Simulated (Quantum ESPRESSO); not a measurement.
# 1T-HfSSe, 1 layer: a series in biaxial strain, part 3 of 8

Wanted: a table for 1T-HfSSe, 1 layer against biaxial strain, and what can be fitted to it.

Quantum ESPRESSO 7.5; plane-wave DFT, PBE, GBRV ultrasoft pseudopotentials.

So far. Step 2 (Relaxing cell and ions of the reference):  The last row is no step: it is a fresh SCF in the final cell with a new plane-wave basis, +0 meV from the row before. Step 3 (Relaxing the ions, -4 %): The relaxation lowers the energy by 18 meV an atom.

**4. Self-consistent run, -4 %**

The self-consistent run of this member.

The input, m0.scf.in:

```
&control
  prefix = 'm0.scf'
  outdir = './out'
  pseudo_dir = './pseudo'
  calculation = 'scf'
  tprnfor = .true.
  tefield = .true.
  dipfield = .true.
/
&system
  ibrav = 0
  nat = 3
  ntyp = 3
  ecutwfc = 40
  ecutrho = 200
  occupations = 'smearing'
  smearing = 'fd'
  degauss = 0.002
  edir = 3
  emaxpos = 0.97
  eopreg = 0.04
  eamp = 0.0
  nbnd = 16
/
&electrons
  conv_thr = 1e-09
  mixing_beta = 0.4
  electron_maxstep = 120
  mixing_mode = 'plain'
/
ATOMIC_SPECIES
  Se  78.9710  se_pbe_v1.uspp.F.UPF
  Hf  178.4900  hf_pbe_v1.uspp.F.UPF
  S   32.0600  s_pbe_v1.4.uspp.F.UPF
CELL_PARAMETERS angstrom
  3.56508485568000 0.00000000000000 0.00000000000000
  -1.78254242784000 3.08745405120000 0.00000000000000
  0.00000000000000 0.00000000000000 18.36212157500000
ATOMIC_POSITIONS crystal
  Se  0.666666666700 0.333333333300 0.414588349200
  Hf  0.000000000000 0.000000000000 0.506312069800
  S   0.333333333300 0.666666666700 0.585708400700
K_POINTS automatic
  12 12 1 0 0 0
```

Started as:

```console
$ OMP_NUM_THREADS=1 mpirun -n 4 pw.x -nk 4 -in m0.scf.in > m0.scf.out
```

Log:

```text
[banner, memory and clock lines left out]
Program PWSCF v.7.5 starts
[citation notice left out]

[...]
bravais-lattice index     =            0
     lattice parameter (alat)  =       6.7370  a.u.
     unit-cell volume          =    1363.9229 (a.u.)^3
     number of atoms/cell      =            3
     number of atomic types    =            3
     number of electrons       =        24.00
     number of Kohn-Sham states=           16
     kinetic-energy cutoff     =      40.0000  Ry
     charge density cutoff     =     200.0000  Ry
     scf convergence threshold =      1.0E-09
     mixing beta               =       0.4000
     number of iterations used =            8  plain     mixing
     Exchange-correlation=  SLA  PW   PBX  PBC
                           (   1   4   3   4   0   0   0)

[...]
PseudoPot. # 1 for Se read from file:
     ./pseudo/se_pbe_v1.uspp.F.UPF
     Pseudo is Ultrasoft + core correction, Zval =  6.0
     Generated by new atomic code, or converted to UPF format
     Using radial grid of  877 points,  6 beta functions with:
                l(1) =   0
                l(2) =   0
                l(3) =   1
                l(4) =   1
                l(5) =   2
                l(6) =   2
     Q(r) pseudized with  8 coefficients,  rinner =    1.300   1.300   1.300
                                                       1.300   1.300

     PseudoPot. # 2 for Hf read from file:
     ./pseudo/hf_pbe_v1.uspp.F.UPF
     Pseudo is Ultrasoft + core correction, Zval = 12.0
     Generated by new atomic code, or converted to UPF format
     Using radial grid of  921 points,  8 beta functions with:
                l(1) =   0
                l(2) =   0
                l(3) =   0
                l(4) =   1
                l(5) =   1
                l(6) =   2
                l(7) =   2
                l(8) =   3
     Q(r) pseudized with  6 coefficients,  rinner =    1.200   1.200   1.200
                                                       1.200   1.200   1.200
                                                       1.200

     PseudoPot. # 3 for S  read from file:
     ./pseudo/s_pbe_v1.4.uspp.F.UPF
     Pseudo is Ultrasoft + core correction, Zval =  6.0
     Generated by new atomic code, or converted to UPF format
     Using radial grid of  907 points,  6 beta functions with:
                l(1) =   0
                l(2) =   0
                l(3) =   1
                l(4) =   1
                l(5) =   2
                l(6) =   2
     Q(r) pseudized with  8 coefficients,  rinner =    1.300   1.300   1.300
                                                       1.300   1.300

     atomic species   valence    mass     pseudopotential
     Se                6.00    78.97100     Se( 1.00)
     Hf               12.00   178.49000     Hf( 1.00)
     S                 6.00    32.06000     S ( 1.00)

     No symmetry found

[...]
number of k points=    74  Fermi-Dirac smearing, width (Ry)=  0.0020
[...]
Dense  grid:    65233 G-vectors     FFT dimensions: (  32,  32, 160)

     Smooth grid:    46729 G-vectors     FFT dimensions: (  27,  27, 144)

     Check: negative core charge=   -0.000013

     Initial potential from superposition of free atoms

     starting charge      21.9999, renormalised to      24.0000

     negative rho (up, down):  1.151E-01 0.000E+00

     Adding external electric field

     Computed dipole along edir(3) :
        Dipole                0.2332 Ry au,          0.5927 Debye
        Dipole field          0.0021 Ry au,

        Potential amp.       -0.1431 Ry
        Total length         33.3114 bohr

     Starting wfcs are   21 randomized atomic wfcs

     per-process dynamical memory:    79.1 Mb

     Self-consistent Calculation

     iteration #  1     ecut=    40.00 Ry     beta= 0.40
     Davidson diagonalization with overlap
     ethr =  1.00E-02,  avg # of iterations =  4.5

     negative rho (up, down):  1.111E-01 0.000E+00

     Adding external electric field

     Computed dipole along edir(3) :
        Dipole               -0.2490 Ry au,         -0.6329 Debye
        Dipole field         -0.0023 Ry au,

        Potential amp.        0.1528 Ry
        Total length         33.3114 bohr

     total energy              =    -226.91541990 Ry
     estimated scf accuracy    <       1.03577565 Ry

     iteration #  2     ecut=    40.00 Ry     beta= 0.40
[...]
negative rho (up, down):  1.106E-01 0.000E+00

[...]
Dipole                0.5163 Ry au,          1.3122 Debye
[...]
total energy              =    -226.88453833 Ry
     estimated scf accuracy    <       0.36088680 Ry

     iteration #  3     ecut=    40.00 Ry     beta= 0.40
[...]
negative rho (up, down):  1.104E-01 0.000E+00

[...]
Dipole               -0.0865 Ry au,         -0.2199 Debye
[...]
total energy              =    -226.86469901 Ry
     estimated scf accuracy    <       0.96460364 Ry

     iteration #  4     ecut=    40.00 Ry     beta= 0.40
[...]
negative rho (up, down):  1.108E-01 0.000E+00

[...]
Dipole               -0.0385 Ry au,         -0.0978 Debye
[...]
total energy              =    -226.97358324 Ry
     estimated scf accuracy    <       0.04656179 Ry

     iteration #  5     ecut=    40.00 Ry     beta= 0.40
[...]
negative rho (up, down):  1.116E-01 0.000E+00

[...]
Dipole                0.0039 Ry au,          0.0100 Debye
[...]
total energy              =    -226.97960146 Ry
     estimated scf accuracy    <       0.00553149 Ry

     iteration #  6     ecut=    40.00 Ry     beta= 0.40
[...]
negative rho (up, down):  1.120E-01 0.000E+00

[...]
Dipole               -0.0132 Ry au,         -0.0335 Debye
[...]
total energy              =    -226.98038379 Ry
     estimated scf accuracy    <       0.00080530 Ry

[...]
iteration # 11     ecut=    40.00 Ry     beta= 0.40
[...]
negative rho (up, down):  1.122E-01 0.000E+00

[...]
Dipole               -0.0058 Ry au,         -0.0147 Debye
[...]
total energy              =    -226.98054417 Ry
     estimated scf accuracy    <       0.00000006 Ry

     iteration # 12     ecut=    40.00 Ry     beta= 0.40
[...]
negative rho (up, down):  1.122E-01 0.000E+00

[...]
Dipole               -0.0058 Ry au,         -0.0147 Debye
[...]
total energy              =    -226.98054420 Ry
     estimated scf accuracy    <          5.2E-09 Ry

     iteration # 13     ecut=    40.00 Ry     beta= 0.40
[...]
negative rho (up, down):  1.122E-01 0.000E+00

[...]
Dipole               -0.0058 Ry au,         -0.0148 Debye
[...]
total energy              =    -226.98054421 Ry
     estimated scf accuracy    <          1.4E-09 Ry

     iteration # 14     ecut=    40.00 Ry     beta= 0.40
[...]
negative rho (up, down):  1.122E-01 0.000E+00

[...]
Dipole               -0.0058 Ry au,         -0.0147 Debye
[...]
End of self-consistent calculation

          k = 0.0000 0.0000 0.0000 (  5853 PWs)   bands (ev):

   -63.2108 -31.8879 -31.7853 -31.7853 -14.4608 -13.2578  -5.7897  -3.6429
    -3.6429  -2.5409  -0.7834  -0.7834   0.7471   0.7471   1.0051   3.3212

          k = 0.0000 0.0962 0.0000 (  5819 PWs)   bands (ev):

   -63.2102 -31.8846 -31.8008 -31.7887 -14.3770 -13.2475  -5.6873  -3.9318
    -3.6123  -2.3264  -1.4252  -1.0368   0.7239   1.0414   1.2302   3.4903

[...]
the Fermi energy is    -0.6389 ev

!    total energy              =    -226.98054421 Ry
     estimated scf accuracy    <          2.1E-10 Ry
     smearing contrib. (-TS)   =      -0.00000374 Ry
     internal energy E=F+TS    =    -226.98054047 Ry

     The total energy is F=E-TS. E is the sum of the following terms:
     one-electron contribution =    -648.55237902 Ry
     hartree contribution      =     324.66821378 Ry
     xc contribution           =    -113.98131942 Ry
     ewald contribution        =     210.88494390 Ry
     electric field correction =       0.00000031 Ry

     convergence has been achieved in  14 iterations

     negative rho (up, down):  1.122E-01 0.000E+00

     Forces acting on atoms (cartesian axes, Ry/au):

     atom    1 type  1   force =     0.00000001   -0.00000002   -0.00009248
     atom    2 type  2   force =    -0.00000004    0.00000003    0.00039336
     atom    3 type  3   force =     0.00000003   -0.00000001   -0.00030088

     Total force =     0.000504     Total SCF correction =     0.000041

[...]
```

It took 1.8 min on 4 MPI ranks of Arm Neoverse N1, shared host; peak memory 0.64 GiB.

This step gave:

```
free energy                          : -3088.2276 eV
Fermi energy                         : -0.6389 eV
dipole along the normal              : -0.003060 e·Å
valence top, on the run's zero       : -0.7834 eV
conduction bottom, on the run's zero : -0.4775 eV
gap by band count                    : 0.3059 eV
```

**5. Potential by pp.x, -4 %**

plot_num = 11 writes the bare and Hartree potential, from which vacuum levels or, in a crystal, the mean potential are read.

The input, m0.pot.in:

```
&inputpp
  prefix = 'm0.scf'
  outdir = './out'
  filplot = 'm0.pot.dat'
  plot_num = 11
/
```

Started as:

```console
$ OMP_NUM_THREADS=1 mpirun -n 4 pp.x -in m0.pot.in > m0.pot.out
```

Log:

```text
[banner, memory and clock lines left out]
Program POST-PROC v.7.5 starts

          URL

     ./out/m0.scf.save/

     IMPORTANT: XC functional enforced from input :
     Exchange-correlation= PBE
                           (   1   4   3   4   0   0   0)
     Any further DFT definition will be discarded
     Please, verify this is what you really want

     Check: negative core charge=   -0.000013

     negative rho (up, down):  1.122E-01 0.000E+00

     Adding external electric field

     Computed dipole along edir(3) :
        Dipole               -0.0058 Ry au,         -0.0147 Debye
        Dipole field         -0.0001 Ry au,

        Potential amp.        0.0035 Ry
        Total length         33.3114 bohr

     Calling punch_plot, plot_num =  11

     Adding external electric field

     Computed dipole along edir(3) :
        Dipole               -0.0058 Ry au,         -0.0147 Debye
        Dipole field         -0.0001 Ry au,

        Potential amp.        0.0035 Ry
        Total length         33.3114 bohr

     Writing data to file  m0.pot.dat
     Message from routine chdens:
     namelist plot not found or invalid, exiting
```

The job ended after 1.7 s (4 MPI ranks; peak memory 0.14 GiB; 6.4 s of CPU time).

Numbers from this step:

| Item | Value |
| --- | --- |
| slope of the potential above | 6.83e-5 eV/Å |
| upper vacuum line continued to the top atoms, over the valence top | 5.445 eV |
| slope of the potential below | -3.64e-5 eV/Å |
| lower vacuum line continued to the bottom atoms, over the valence top | 5.395 eV |
| vacuum level at the upper face over the valence top of the mesh | 5.445 eV |
| vacuum level at the lower face over the valence top of the mesh | 5.395 eV |

Electrostatic potential energy of an electron, with the sawtooth; zero at the highest filled level of the SCF mesh. The potential energy, planar mean by z:

z (Å), potential energy, planar mean (eV) and a bar from the least value:
```
      0.0        5.4 ##############################
      0.5        5.4 ##############################
      1.0        5.4 ##############################
      1.5        5.4 ##############################
      2.0        5.4 ##############################
      2.5        5.4 ##############################
      3.0        5.4 ##############################
      3.5        5.4 ##############################
      4.0        5.4 ##############################
      4.5        5.4 ##############################
      5.0        5.4 ##############################
      5.5        5.3 ##############################
      6.0        5.0 #############################
      6.5        3.8 ###########################
      7.0       -1.9 ##################
      7.5      -12.2 
      8.0       -9.2 #####
      8.5       -4.7 #############
      9.0       -6.1 ##########
      9.5       -6.1 ##########
     10.0       -6.1 ##########
     10.5       -9.7 ####
     11.0       -7.8 ########
     11.5        1.5 #######################
     12.0        4.6 #############################
     12.5        5.3 ##############################
     13.0        5.4 ##############################
     13.5        5.4 ##############################
     14.0        5.4 ##############################
     14.5        5.4 ##############################
     15.0        5.4 ##############################
     15.5        5.4 ##############################
     16.0        5.4 ##############################
     16.5        5.4 ##############################
     17.0        5.4 ##############################
     17.5        5.4 ##############################
     18.0        5.4 ##############################
```

(Part 3 of 8 ends here.)

[Logs are printed without paths, hosts, clocks, repeated set-up lines and the standing remarks that a program may print on its own settings, such as how far it seeks lower states.]

[Hosts, paths, dates, database ids (printed as entryN), source tags and the programs' standing remarks are cut or masked in the printed files.]

[Maps of the electrostatic potential energy from the unnamed code leave out the sawtooth potential of an applied field or a dipole correction, so their vacuum need not be flat; planar profiles and work functions include it.]
